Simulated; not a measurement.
Computed results, one entry a study.

## Black phosphorene bilayer (AB) in a perpendicular field

The cell holds 8 atoms: 8 P. Its edges and angles: a = 3.995 Å, b = 3.314 Å, c = 25.118 Å, α = 90.0°, β = 90.0°, γ = 90.0°. Regions: layer 1: black phosphorene, 4 atoms (4 P); layer 2: black phosphorene, 4 atoms (4 P). Vacuum lies along c.

```xyz
8
Lattice="3.9949 0.0000 0.0000 0.0000 3.3143 0.0000 0.0000 0.0000 25.1176" Properties=species:S:1:pos:R:3
P     0.2644    0.0000    9.0000
P     1.7367    1.6571    9.0004
P     3.7414    0.0000   11.1847
P     2.2550    1.6571   11.1852
P     0.2534    1.6571   13.9329
P     1.7399    0.0000   13.9324
P     3.7305    1.6571   16.1176
P     2.2582    0.0000   16.1171
```

- method: plane-wave DFT, PBEsol-D3(BJ), built-in PAW (and 3 further levels or steps)
- program: unnamed code
- settings of one run: cutoff 420 eV, 10×14×1 k-mesh, smearing width 0.05 eV, 2 layers, stack black phosphorene bilayer (AB)
- cost: 10 runs, 17 min in all on 2 threads of Intel Xeon Platinum 8375C at 2.90GHz (Ice Lake), shared host (the runs of this entry)
- notes: The program’s warnings: xc potential rough in thin density.
- gap without field: none
- work function, upper face: 4.43 eV
- equivalent conductor thickness, atoms held: 9.65 Å
- equivalent conductor thickness, atoms relaxed: 9.65 Å

The induced dipole equals that of a perfect conductor 9.65 Å thick, while the outer atoms lie 7.12 Å apart. There is no gap over 0.03 eV, with or without the field.

[Logs are printed without paths, hosts, clocks, repeated set-up lines and the standing remarks that a program may print on its own settings, such as how far it seeks lower states.]

[Hosts, paths, dates, database ids (printed as entryN), source tags and the programs' standing remarks are cut or masked in the printed files.]

[Maps of the electrostatic potential energy from the program leave out the sawtooth potential of an applied field or a dipole correction, so their vacuum need not be flat; planar profiles and work functions include it.]
